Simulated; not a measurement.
Records of electronic-structure calculations.

## Arsenene bilayer (AB) in a perpendicular field

The cell holds 4 atoms: 4 As. Its edges and angles: a = 3.670 Å, b = 3.670 Å, c = 22.922 Å, α = 90.0°, β = 90.0°, γ = 120.0°. Regions: layer 1: arsenene, 2 atoms (2 As); layer 2: arsenene, 2 atoms (2 As). Vacuum lies along c.

```xyz
4
Lattice="3.6702 0.0000 0.0000 -1.8351 3.1784 0.0000 0.0000 0.0000 22.9217" Properties=species:S:1:pos:R:3
As    1.8351    1.0595    9.0000
As    0.0000    2.1190   10.3457
As    0.0000    0.0000   12.5760
As    1.8351    1.0595   13.9217
```

| Item | Value |
| --- | --- |
| method | plane-wave DFT, PBE-D3(BJ), built-in PAW (set soft_1); PAW set soft_1 (and 2 further levels or steps) |
| program | unnamed code |
| settings of one run | cutoff 420 eV, 18×18×1 k-mesh, smearing width 0.05 eV, 2 layers, stack arsenene bilayer (AB), PAW set soft 1 |
| cost | 8 runs, 3.9 min in all on 4 threads of Arm Neoverse V1, shared host (the runs of this entry) |
| notes | The program’s warnings: xc potential rough in thin density. Semilocal functionals give gaps that are too small, and excitons are not included. Spin-orbit coupling is left out. |
| gap without field | 0.110 eV |
| ionisation energy, upper face | 4.19 eV |
| electron affinity, upper face | 4.08 eV |
| equivalent conductor thickness, atoms held | 7.44 Å |

The induced dipole equals that of a perfect conductor 7.44 Å thick, while the outer atoms lie 4.92 Å apart; an out-of-plane ε follows only once a thickness t is chosen, by 1 − 1/ε = 7.44 Å / t. The gap stays within 0.01 eV of 0.11 eV over the fields run, up to 0.35 V/Å in size.

[Logs are printed without paths, hosts, clocks, repeated set-up lines and the standing remarks that a program may print on its own settings, such as how far it seeks lower states.]

[Hosts, paths, dates, database ids (printed as entryN), source tags and the programs' standing remarks are cut or masked in the printed files.]

[Maps of the electrostatic potential energy from the program leave out the sawtooth potential of an applied field or a dipole correction, so their vacuum need not be flat; planar profiles and work functions include it.]
